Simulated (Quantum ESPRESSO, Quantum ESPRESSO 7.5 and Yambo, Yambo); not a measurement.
# A GW chain in Yambo: NiSeS (1T monolayer (Janus))

Wanted: ground state, empty states, screening and self-energy for NiSeS (1T monolayer (Janus)).

Calculated with Quantum ESPRESSO 7.5 and Yambo 5.3.0; PBE and many-body steps on it, plane waves.

Most raw output is cut from this account.

**1. Starting point**

The cell holds 3 atoms: 1 Ni, 1 S and 1 Se. Its edges and angles: a = 3.444 Å, b = 3.444 Å, c = 15.000 Å, α = 90.0°, β = 90.0°, γ = 120.0°. Vacuum lies along c.

The structure was relaxed with PBE. The runs that relaxed it are not among those shown.

**2. Ground state**

This step: Quantum ESPRESSO 7.5; DFT, PBE with spin-orbit coupling, plane waves, norm-conserving pseudopotentials.

The ground-state density comes first.

pw.in

```
&control
  calculation = 'scf'
  prefix = 'x'
  outdir = 'o'
  pseudo_dir = 'pseudo'
/
&system
  ibrav = 0
  nat = 3
  ntyp = 3
  ecutwfc = 104.0
  nbnd = 58
  force_symmorphic = .true.
  noncolin = .true.
  lspinorb = .true.
/
&electrons
  conv_thr = 1e-10
  electron_maxstep = 80
  mixing_beta = 0.5
/
ATOMIC_SPECIES
  Ni 58.693 Ni.upf
  S 32.06 S.upf
  Se 78.971 Se.upf
CELL_PARAMETERS angstrom
  3.4439091558 0.0000000001 0.0000000000
  -1.7219545779 2.9825128172 0.0000000000
  0.0000000000 0.0000000000 15.0000000000
ATOMIC_POSITIONS crystal
  Ni 0.0000000000 0.0000000000 0.5035395504
  S 0.3333333333 0.6666666667 0.5784614104
  Se 0.6666666667 0.3333333333 0.4179990392
K_POINTS automatic
  12 12 1 0 0 0
```

Launch:

```bash
> OMP_NUM_THREADS=1 mpirun -n 4 pw.x -nk 4 -in pw.in > pw.out
```

Run time: 5.3 min. Hardware: 4 MPI ranks of Arm Neoverse V1, shared host; peak memory 2.2 GiB.

This step gave:

```
total energy               : -14069.5142 eV
gap                        : 0.2493 eV
k of the valence top       : 0, 0, 0
k of the conduction bottom : 0.25, 0.25, 0
least direct gap           : 0.8059 eV
```

The gap is indirect, with the least direct gap 0.56 eV higher.

**3. Bands along the symmetry lines**

Levels along a band path, at the cheap level, show where the edges lie and whether the meshes to come will hold them.

pw.in

```
&control
  calculation = 'bands'
  prefix = 'x'
  outdir = 'o'
  pseudo_dir = 'pseudo'
/
&system
  ibrav = 0
  nat = 3
  ntyp = 3
  ecutwfc = 104.0
  nbnd = 60
  force_symmorphic = .true.
  noncolin = .true.
  lspinorb = .true.
/
&electrons
  conv_thr = 1e-9
  electron_maxstep = 80
  diago_full_acc = .true.
  diago_thr_init = 5e-6
/
ATOMIC_SPECIES
  Ni 58.693 Ni.upf
  S 32.06 S.upf
  Se 78.971 Se.upf
CELL_PARAMETERS angstrom
  3.4439091558 0.0000000001 0.0000000000
  -1.7219545779 2.9825128172 0.0000000000
  0.0000000000 0.0000000000 15.0000000000
ATOMIC_POSITIONS crystal
  Ni 0.0000000000 0.0000000000 0.5035395504
  S 0.3333333333 0.6666666667 0.5784614104
  Se 0.6666666667 0.3333333333 0.4179990392
K_POINTS crystal
  25
  0.00000000 0.00000000 0.00000000 1
  0.06250000 0.00000000 0.00000000 1
  0.12500000 0.00000000 0.00000000 1
  0.18750000 0.00000000 0.00000000 1
  0.25000000 0.00000000 0.00000000 1
  0.31250000 0.00000000 0.00000000 1
  0.37500000 0.00000000 0.00000000 1
  0.43750000 0.00000000 0.00000000 1
  0.50000000 0.00000000 0.00000000 1
  0.47916667 0.04166667 0.00000000 1
  0.45833333 0.08333333 0.00000000 1
  0.43750000 0.12500000 0.00000000 1
  0.41666666 0.16666666 0.00000000 1
  0.39583333 0.20833333 0.00000000 1
  0.37500000 0.25000000 0.00000000 1
  0.35416666 0.29166666 0.00000000 1
  0.33333333 0.33333333 0.00000000 1
  0.29166666 0.29166666 0.00000000 1
  0.25000000 0.25000000 0.00000000 1
  0.20833333 0.20833333 0.00000000 1
  0.16666666 0.16666666 0.00000000 1
  0.12500000 0.12500000 0.00000000 1
  0.08333333 0.08333333 0.00000000 1
  0.04166667 0.04166667 0.00000000 1
  0.00000000 0.00000000 0.00000000 1
```

Run time: 1.8 min. Hardware: 4 MPI ranks; peak memory 1.3 GiB.

This step gave:

* gap: 0.2494 eV
* k of the valence top: 0, 0, 0
* k of the conduction bottom: 0.25, 0.25, 0
* least direct gap: 0.6951 eV

The gap is 0.249 eV, as in the run before at this level.

The electronic bands at the labelled points (eV, zero at the top of the highest filled band):

```csv
point,band 45,band 46,band 47,band 48,band 49,band 50,band 51,band 52
Γ,-0.18,-0.18,0.00,0.00,1.57,1.57,1.69,1.69
halfway,-0.95,-0.92,-0.66,-0.61,0.30,0.33,1.44,1.44
M,-2.00,-2.00,-1.78,-1.78,0.99,0.99,1.42,1.42
halfway,-1.82,-1.78,-1.47,-1.44,0.61,0.66,0.99,0.99
K,-1.69,-1.64,-1.50,-1.45,0.32,0.39,0.80,0.81
halfway,-1.44,-1.37,-0.54,-0.46,0.54,0.60,0.83,0.85
Γ,-0.18,-0.18,0.00,0.00,1.57,1.57,1.69,1.69
```

**4. Empty states on the mesh, 6×6×1 mesh, 214 bands**

The sums over transitions need many empty states on a uniform mesh; this step solves for them.

pw.in

```
&control
  calculation = 'nscf'
  prefix = 'x'
  outdir = 'o'
  pseudo_dir = 'pseudo'
/
&system
  ibrav = 0
  nat = 3
  ntyp = 3
  ecutwfc = 104.0
  nbnd = 214
  force_symmorphic = .true.
  noncolin = .true.
  lspinorb = .true.
/
&electrons
  conv_thr = 1e-9
  electron_maxstep = 80
  diago_full_acc = .true.
  diago_thr_init = 5e-6
/
ATOMIC_SPECIES
  Ni 58.693 Ni.upf
  S 32.06 S.upf
  Se 78.971 Se.upf
CELL_PARAMETERS angstrom
  3.4439091558 0.0000000001 0.0000000000
  -1.7219545779 2.9825128172 0.0000000000
  0.0000000000 0.0000000000 15.0000000000
ATOMIC_POSITIONS crystal
  Ni 0.0000000000 0.0000000000 0.5035395504
  S 0.3333333333 0.6666666667 0.5784614104
  Se 0.6666666667 0.3333333333 0.4179990392
K_POINTS automatic
  6 6 1 0 0 0
```

Wall time 4 min (4 MPI ranks); peak memory 3.1 GiB; 16 min of CPU time.

Numbers from this step:

```yaml
gap: 0.3178 eV
k_of_the_valence_top: 0, 0, 0
k_of_the_conduction_bottom: 0.3333, 0.3333, 0
least_direct_gap: 0.8631 eV
k_points_computed: 7
lowest_point_of_the_top_converged_band_above_the_valence_top: 37.50 eV
```

On this mesh the gap is 0.318 eV. The earlier step found 0.249 eV, so this mesh misses an edge.

**5. Conversion and set-up**

This step: Yambo 5.3.0; conversion and set-up on PBE with spin-orbit coupling, plane waves, norm-conserving pseudopotentials.

The states are converted to the many-body program's format and the q mesh is built.

Launch:

```bash
> (cd o/x.save; p2y > p2y.log; mv SAVE ../..); yambo > setup.log
```

**6. Screening and self-energy, 6×6×1 mesh, 214 bands, screening to 108.8 eV**

Now the one-shot GW correction: screening in the RPA, then the self-energy of the levels asked for.

This step: G0W0 on PBE with spin-orbit coupling, plane waves, norm-conserving pseudopotentials.

gw3.in

```
HF_and_locXC
gw0
dyson
ppa
em1d
rim_cut
rim_w
RandQpts= 3000000
RandGvec= 100 RL
CUTGeo= "slab z"
RandGvecW= 9 RL
EXXRLvcs= 104 Ry
VXCRLvcs= 416 Ry
Chimod= "HARTREE"
% BndsRnXp
 1 | 214 |
%
NGsBlkXp= 8 Ry
% LongDrXp
 1 | 1 | 0 |
%
% GbndRnge
 1 | 214 |
%
DysSolver= "n"
ExtendOut
PPAPntXp= 27.21138 eV
% QPkrange
 1 | 1 | 45 | 52 |
 7 | 7 | 45 | 52 |
 2 | 2 | 45 | 52 |
%
```

Launch:

```bash
> OMP_NUM_THREADS=1 mpirun -n 4 yambo -F gw3.in -J gw3 -C gw3 > gw3.log
```

This step gave:

```yaml
g0w0_gap_on_the_points_computed: 1.006 eV
starting_gap_on_the_mesh: 0.3178 eV
k_of_the_valence_top: 0, 0, 0
k_of_the_conduction_bottom: 0.3333, 0.3333, 0
least_direct_g0w0_gap_on_the_computed_points: 1.577 eV
z_at_the_valence_top: 0.6535
z_at_the_conduction_bottom: 0.6243
```

The gap on the mesh goes from 0.32 eV to 1.01 eV, a correction of +0.69 eV. The start differs from the 0.25 eV found before because the two sample other k points.

Limits: finite bands, cutoff and mesh; d states lean on the start. v1 is the top filled band, c1 the lowest empty one. Levels before and after the correction, in eV, zero at the valence-band top of each column:

```csv
,conduction bottom,valence top
Kohn-Sham,0.32,0.00
G0W0,1.01,0.00
```

```csv
,level,energy (eV)
Kohn-Sham,Γ v3,-0.177
Kohn-Sham,Γ v2-v1,0.000
Kohn-Sham,Γ c1-c2,1.569
Kohn-Sham,Γ c3,1.687
Kohn-Sham,(0.333 0.333 0) v3,-1.636
Kohn-Sham,(0.333 0.333 0) v2,-1.504
Kohn-Sham,(0.333 0.333 0) v1,-1.452
Kohn-Sham,(0.333 0.333 0) c1,0.318
Kohn-Sham,(0.333 0.333 0) c2,0.387
Kohn-Sham,(0.333 0.333 0) c3,0.803
G0W0,Γ v3,-0.181
G0W0,Γ v2-v1,0.000
G0W0,Γ c1-c2,2.341
G0W0,Γ c3,2.442
G0W0,(0.333 0.333 0) v3,-1.236
G0W0,(0.333 0.333 0) v2,-1.144
G0W0,(0.333 0.333 0) v1,-1.072
G0W0,(0.333 0.333 0) c1,1.006
G0W0,(0.333 0.333 0) c2,1.059
G0W0,(0.333 0.333 0) c3,1.509
```

**7. Where the time went**

Times are wall times on the hardware named with each run, good to a factor of about two.

```csv
step,time,memory (GiB)
ground state,5.3 min,2.2
bands along the symmetry lines,1.8 min,1.3
empty states on the mesh,4 min,3.1
```

**8. What came out**

```json
{
  "PBE gap": "0.25 eV, indirect",
  "G0W0 gap on the mesh": "1.01 eV",
  "G0W0 gap over the zone (rigid shift)": "0.94 eV",
  "GW settings": "6×6×1 mesh, 214 bands, screening to 108.8 eV, Godby-Needs plasmon pole",
  "known limits": "not at the basis limit; d states lean on the start"
}
```

What this shows: G0W0 moves the gap on the mesh from 0.32 eV to 1.01 eV (+0.69 eV), with Z of 0.65 and 0.62 at the edges. The mesh misses the band edges by 0.07 eV in all; a rigid shift gives 0.94 eV for the zone. Only 3 of the mesh's irreducible points were corrected, so a valley elsewhere could overtake. The dearest step here is «screening and self-energy». Bands and cutoff are finite, so the gap is not at the basis limit. The miss can reach some tenths of an eV and take either sign; the mesh is an error of its own. In the G0W0 run levels were corrected at 3 k points alone, so a gap called «on the mesh» is the least over those, and an edge elsewhere would be missed. A denser mesh or path gives a starting gap of 0.25 eV: the GW mesh misses a band edge, so its gaps are not the fundamental one. With d states at the gap, one-shot GW leans hard on its start.

[Paths, hosts, dates, memory and timing lines, banners, echoed tables and standing remarks are left out of the program output.]

[Logs are printed without paths, hosts, clocks, repeated set-up lines and the standing remarks that a program may print on its own settings, such as how far it seeks lower states.]

[Runs of the session that timed out or met a known fault of the program may be left out.]

[Hosts, paths, dates, database ids (printed as entryN), source tags and the programs' standing remarks are cut or masked in the printed files.]
